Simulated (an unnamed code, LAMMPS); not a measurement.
# Liquid hydrogen fluoride at 293 K (116 atoms) in motion

Wanted: a short trajectory of liquid hydrogen fluoride at 293 K (116 atoms) with its pair distributions.

Method: Kohn-Sham DFT, PBE, PAW (set soft_2), plane waves, in the unnamed code.

This is a report of a sequence of runs, with most program output left out.

## 1. The structure

The cell holds 116 atoms: 58 F and 58 H. Its edges and angles: a = 12.400 Å, b = 12.400 Å, c = 12.400 Å, α = 90.0°, β = 90.0°, γ = 90.0°. 58 hydrogen fluoride placed at random, at 1.01 g/cm³; overlaps pushed apart, then 10 ps at 393 K with a harmonic two-site HF with charges of 0.5 e and a 12-6 site on F. Snapshot after 20 ps at 293 K and fixed volume.

Limits known from the start: The starting topology of bonds comes from the classical model, and needn't be the one that DFT or experiment would give. Sampling is at Γ alone, for a cell whose shortest periodic width is 12 Å.

## 2. Making the structure

A classical potential makes the cell.

This step: classical MD, a harmonic two-site HF with charges of 0.5 e and a 12-6 site on F (LAMMPS 22 Jul 2025 - Update 4).

in.lmp reads:

```
# liquid hydrogen fluoride
units real
atom_style full
boundary p p p
bond_style harmonic
angle_style harmonic
dihedral_style opls
improper_style harmonic
special_bonds lj 0 0 0.5 coul 0 0 0.75
read_data data.lmp
neigh_modify delay 0 every 1 check yes one 4000
comm_modify cutoff 12.0
timestep 0.5
thermo_style custom step time temp pe press density
thermo_modify norm yes
# push overlapping molecules apart
pair_style soft 2.6
pair_coeff * * 0.0
variable a equal ramp(1,60)
fix ad all adapt 1 pair soft a * * v_a
velocity all create 393 68687 mom yes dist gaussian
fix lim all nve/limit 0.03
fix lan all langevin 393 393 50 68688 zero yes
thermo 1000
run 3000 post no
unfix ad
pair_style lj/cut/coul/long 9.0
pair_modify mix arithmetic tail yes
pair_coeff 1 1 0.1200 2.8300   # F
pair_coeff 2 2 0.0000 1.0000   # H
kspace_style pppm 1.0e-4
thermo 100
minimize 1e-5 1e-3 300 3000
reset_timestep 0
# [... 14 lines left out ...]
compute msd all msd com yes
thermo 5000
fix md all nvt temp 293 293 100
run 20000 post no
print "== T293: mean square displacement over the hold $(c_msd[4]:%.2f) A^2"
unfix md
uncompute msd
write_dump all custom T293.dump id type xs ys zs modify sort id
```

Run with:

```
lmp -in in.lmp -log none -nocite
```

The input also reads data.lmp (atoms, bonds and types; not printed here).

## 3. Single point at the start

A single point comes first, to see the forces before anything moves.

input.yaml reads:

```yaml
crystal:
  lattice:
    - [12.40002, 0.0, 0.0]
    - [0.0, 12.40002, 0.0]
    - [0.0, 0.0, 12.40002]
  atoms:
    - { symbol: F, position: [0.19821, 0.4045, 0.98218] }
    - { symbol: H, position: [0.13643, 0.36633, 0.01418] }
    - { symbol: F, position: [0.01854, 0.87081, 0.70759] }
    - { symbol: H, position: [0.04047, 0.80529, 0.73798] }
    - { symbol: F, position: [0.05824, 0.32521, 0.37308] }
    - { symbol: H, position: [0.102, 0.26262, 0.36237] }
    - { symbol: F, position: [0.19679, 0.10923, 0.98463] }
    - { symbol: H, position: [0.27305, 0.12969, 0.98029] }
    - { symbol: F, position: [0.95996, 0.5901, 0.9289] }
    - { symbol: H, position: [0.9249, 0.54629, 0.87343] }
    - { symbol: F, position: [0.57751, 0.7272, 0.49837] }
    - { symbol: H, position: [0.5648, 0.70936, 0.57356] }
    - { symbol: F, position: [0.66204, 0.23886, 0.16009] }
    - { symbol: H, position: [0.70429, 0.20899, 0.21977] }
    - { symbol: F, position: [0.99335, 0.66822, 0.46723] }
    - { symbol: H, position: [0.99322, 0.69791, 0.39434] }
    - { symbol: F, position: [0.23692, 0.85964, 0.51875] }
    - { symbol: H, position: [0.27867, 0.8345, 0.57506] }
    - { symbol: F, position: [0.24413, 0.59992, 0.65299] }
    - { symbol: H, position: [0.28459, 0.56427, 0.59719] }
    - { symbol: F, position: [0.72713, 0.46253, 0.54426] }
    - { symbol: H, position: [0.7935, 0.45874, 0.49663] }
    - { symbol: F, position: [0.47756, 0.34598, 0.76838] }
    - { symbol: H, position: [0.45834, 0.27834, 0.74423] }
    - { symbol: F, position: [0.00596, 0.75085, 0.30455] }
    - { symbol: H, position: [0.02238, 0.82782, 0.301] }
    - { symbol: F, position: [0.36694, 0.46484, 0.25415] }
    - { symbol: H, position: [0.30585, 0.49246, 0.21955] }
    - { symbol: F, position: [0.16955, 0.18024, 0.3668] }
    - { symbol: H, position: [0.20891, 0.11456, 0.38963] }
    - { symbol: F, position: [0.34286, 0.80272, 0.0452] }
    - { symbol: H, position: [0.2801, 0.81089, 0.00463] }
    - { symbol: F, position: [0.2768, 0.26711, 0.5389] }
    - { symbol: H, position: [0.31535, 0.29707, 0.47608] }
    - { symbol: F, position: [0.74504, 0.08213, 0.65993] }
    - { symbol: H, position: [0.81113, 0.10998, 0.67637] }
    - { symbol: F, position: [0.36288, 0.17684, 0.98169] }
    - { symbol: H, position: [0.42795, 0.21605, 0.98912] }
    - { symbol: F, position: [0.57864, 0.70552, 0.69628] }
    - { symbol: H, position: [0.55548, 0.64747, 0.74045] }
    - { symbol: F, position: [0.06338, 0.93286, 0.27974] }
    - { symbol: H, position: [0.09746, 0.98255, 0.22746] }
    - { symbol: F, position: [0.68132, 0.91123, 0.19962] }
    - { symbol: H, position: [0.67377, 0.86204, 0.25724] }
    - { symbol: F, position: [0.57485, 0.0427, 0.88158] }
    - { symbol: H, position: [0.60015, 0.02822, 0.95619] }
    - { symbol: F, position: [0.53869, 0.251, 0.01653] }
    - { symbol: H, position: [0.59152, 0.25274, 0.07873] }
    - { symbol: F, position: [0.8609, 0.37259, 0.08461] }
    - { symbol: H, position: [0.78676, 0.40149, 0.07595] }
    - { symbol: F, position: [0.42606, 0.17323, 0.71564] }
    - { symbol: H, position: [0.40166, 0.11676, 0.67544] }
    - { symbol: F, position: [0.68809, 0.81596, 0.89048] }
    - { symbol: H, position: [0.62558, 0.78254, 0.91588] }
    - { symbol: F, position: [0.52665, 0.46279, 0.53985] }
    - { symbol: H, position: [0.60425, 0.47068, 0.54256] }
    - { symbol: F, position: [0.63615, 0.99978, 0.04935] }
    - { symbol: H, position: [0.65503, 0.95806, 0.11332] }
    - { symbol: F, position: [0.83665, 0.08625, 0.45948] }
    - { symbol: H, position: [0.88555, 0.04127, 0.50392] }
    - { symbol: F, position: [0.64531, 0.78828, 0.33352] }
    - { symbol: H, position: [0.60755, 0.76265, 0.39944] }
    - { symbol: F, position: [0.03502, 0.33169, 0.03786] }
    - { symbol: H, position: [0.95859, 0.33842, 0.051] }
    - { symbol: F, position: [0.26294, 0.0112, 0.40584] }
    - { symbol: H, position: [0.26464, 0.94938, 0.45292] }
    - { symbol: F, position: [0.07611, 0.23759, 0.60395] }
    - { symbol: H, position: [0.14605, 0.25509, 0.57711] }
    - { symbol: F, position: [0.36613, 0.34122, 0.39398] }
    - { symbol: H, position: [0.36684, 0.38161, 0.32786] }
    - { symbol: F, position: [0.19421, 0.82036, 0.93075] }
    - { symbol: H, position: [0.12393, 0.84542, 0.92106] }
    - { symbol: F, position: [0.02151, 0.90356, 0.92766] }
    - { symbol: H, position: [0.95238, 0.89035, 0.8896] }
    - { symbol: F, position: [0.92098, 0.16045, 0.70782] }
    - { symbol: H, position: [0.99183, 0.18321, 0.67753] }
    - { symbol: F, position: [0.70018, 0.45264, 0.03892] }
    - { symbol: H, position: [0.63062, 0.47277, 0.01342] }
    [... 32 atom lines left out ...]
    - { symbol: F, position: [0.9135, 0.50547, 0.78311] }
    - { symbol: H, position: [0.93172, 0.52785, 0.71019] }
    - { symbol: F, position: [0.92534, 0.5664, 0.6019] }
    - { symbol: H, position: [0.95709, 0.6104, 0.54361] }
    - { symbol: F, position: [0.4945, 0.94001, 0.75184] }
    - { symbol: H, position: [0.54096, 0.98334, 0.79995] }
kpoints:
  mp_grid: { grid: [1, 1, 1] }
hamiltonian:
  xc: pbe
scf:
  occupations: { method: gaussian, width: 0.05 }
output:
  forces: true
```

Run with:

```
dft run input.yaml --threads 4 --pin off --max-ram 8192MiB --backend cpu --events-out ev --progress --plain --runs-dir out
```

It took 11 s on 4 threads of Arm Neoverse V2, shared host; peak memory 2.1 GiB.

Read from the output:

```yaml
free_energy: -47817.2741 eV
free_energy_per_atom: -412.2179 eV/atom
scf_cycles: 9
r_m_s_force_component: 0.7668 eV/Å
longest_force: 3.262 eV/Å
fermi_energy: -2.114 eV
```

The r.m.s. force component of 0.77 eV/Å sets the starting point.

Length of the force by element:

```csv
element,coordination,atoms,mean length of the force (eV/Å),spread,least,most
F,all,58,1.28,0.648,0.240,3.26
H,all,58,1.00,0.678,0.115,2.95
```

## 4. Dynamics started at 293 K

A Langevin thermostat couples each atom to a heat bath, at the price of damped dynamics. The time step is 0.5 fs, short enough for the stretching of bonds to hydrogen.

input.yaml: that of step 3 with these lines changed.

```diff
@@ -15 +15,8 @@
   forces: true
+md:
+  timestep: 0.5
+  n_steps: 240
+  ensemble: nvt_langevin
+  temperature: 293
+  initial_velocities: maxwell_boltzmann
+  seed: 7559
```

Run time: 32 min. Hardware: 4 threads; peak memory 2.3 GiB; 2.1 h of CPU time.

The program notes that it switched symmetry off.

The trajectory, sampled:

```csv
time (fs),T (K),potential (meV/atom)
0.0,290,0.0
8.0,380,-15.7
16.0,367,-15.1
24.0,424,-26.7
32.0,388,-25.6
40.0,394,-26.5
48.0,420,-33.4
56.0,378,-31.8
64.0,375,-33.4
72.0,357,-33.3
80.0,317,-28.3
88.0,341,-31.7
96.0,332,-29.1
104.0,345,-31.8
112.0,345,-34.3
120.0,342,-31.4
```

Mean square displacement from the first frame to the last: F 0.36 Å², H 0.24 Å².

Mean square displacement against time lag:

```csv
time lag (fs),F (Å²),H (Å²)
0.5,1.3e-5,2.1e-4
2.5,3.3e-4,0.00496
5.0,0.00131,0.0173
7.5,0.00291,0.0334
10.0,0.00510,0.0525
12.5,0.00786,0.0741
15.0,0.0112,0.0947
17.5,0.0150,0.111
20.0,0.0192,0.121
22.5,0.0239,0.128
25.0,0.0290,0.131
27.5,0.0344,0.128
30.0,0.0402,0.121
32.5,0.0464,0.114
35.0,0.0529,0.106
37.5,0.0597,0.0986
40.0,0.0669,0.0933
42.5,0.0743,0.0917
45.0,0.0820,0.0938
47.5,0.0900,0.0987
50.0,0.0982,0.107
52.5,0.107,0.117
55.0,0.115,0.130
57.5,0.124,0.142
60.0,0.133,0.154
```

The drift taken off is the plain mean over atoms, not the centre of mass, so with hydrogen in the cell the heavy atoms' values at short lags are too large.

Over the second half of 120 fs the temperature averages 345 K with swings of 21 K r.m.s. From first frame to last F has the largest mean square displacement, 0.36 Å² at the end; the farthest move is 1.16 Å. The mean temperature of 345 K lies well off the 293 K of the input, so the thermostat hasn't yet brought the run to equilibrium. The run spans 0.12 ps, too short for its means to be equilibrium values.

## 5. Distances and neighbours late in the run

The g(r) is a mean over the second half.

Density 1.01 g/cm³, 16.44 Å³ an atom.

Mean of 14 frames. g(r), total and by pair (bins of 0.1 Å):

```csv
r (Å),total,F-F,F-H,H-H
0.75,0.00,0.00,0.00,0.00
0.85,0.02,0.00,0.04,0.00
0.95,12.70,0.00,25.40,0.00
1.05,1.32,0.00,2.64,0.00
1.15,0.00,0.00,0.00,0.00
1.25,0.00,0.00,0.00,0.00
1.35,0.12,0.00,0.24,0.00
1.45,1.01,0.00,2.02,0.00
1.55,1.52,0.00,3.05,0.00
1.65,1.43,0.00,2.84,0.02
1.75,0.59,0.00,1.14,0.08
1.85,0.34,0.00,0.56,0.24
1.95,0.20,0.00,0.12,0.54
2.05,0.28,0.00,0.08,0.96
2.15,0.39,0.00,0.08,1.40
2.25,0.53,0.04,0.04,1.98
2.35,0.81,0.93,0.10,2.10
2.45,1.14,2.60,0.15,1.64
2.55,1.11,2.97,0.32,0.84
2.65,0.77,1.68,0.41,0.59
2.75,0.60,1.06,0.53,0.26
2.85,0.82,1.00,0.80,0.66
2.95,0.88,0.96,1.00,0.58
3.05,0.94,0.75,1.07,0.85
3.15,1.17,1.05,1.44,0.76
3.25,1.11,0.81,1.41,0.81
3.35,1.05,0.96,1.21,0.83
3.45,1.15,1.27,1.26,0.82
3.55,0.99,0.86,1.14,0.81
3.65,0.98,0.93,1.12,0.77
3.75,1.06,1.00,1.08,1.08
3.85,1.10,0.98,1.15,1.10
3.95,1.03,0.93,1.04,1.09
4.05,1.00,0.76,1.00,1.26
4.15,1.08,0.69,1.09,1.44
4.25,0.98,0.67,1.00,1.27
4.35,1.02,0.91,0.96,1.23
4.45,1.02,0.94,0.99,1.18
4.55,1.05,1.12,0.92,1.22
4.65,1.00,1.19,0.86,1.09
4.75,1.06,1.40,0.93,0.97
4.85,1.00,1.33,0.87,0.94
4.95,0.95,1.05,0.95,0.85
5.05,0.91,0.96,0.92,0.85
```

(Part 1 of 2 ends here.)

[Logs are printed without paths, hosts, clocks, repeated set-up lines and the standing remarks that a program may print on its own settings, such as how far it seeks lower states.]

[Hosts, paths, dates, database ids (printed as entryN), source tags and the programs' standing remarks are cut or masked in the printed files.]
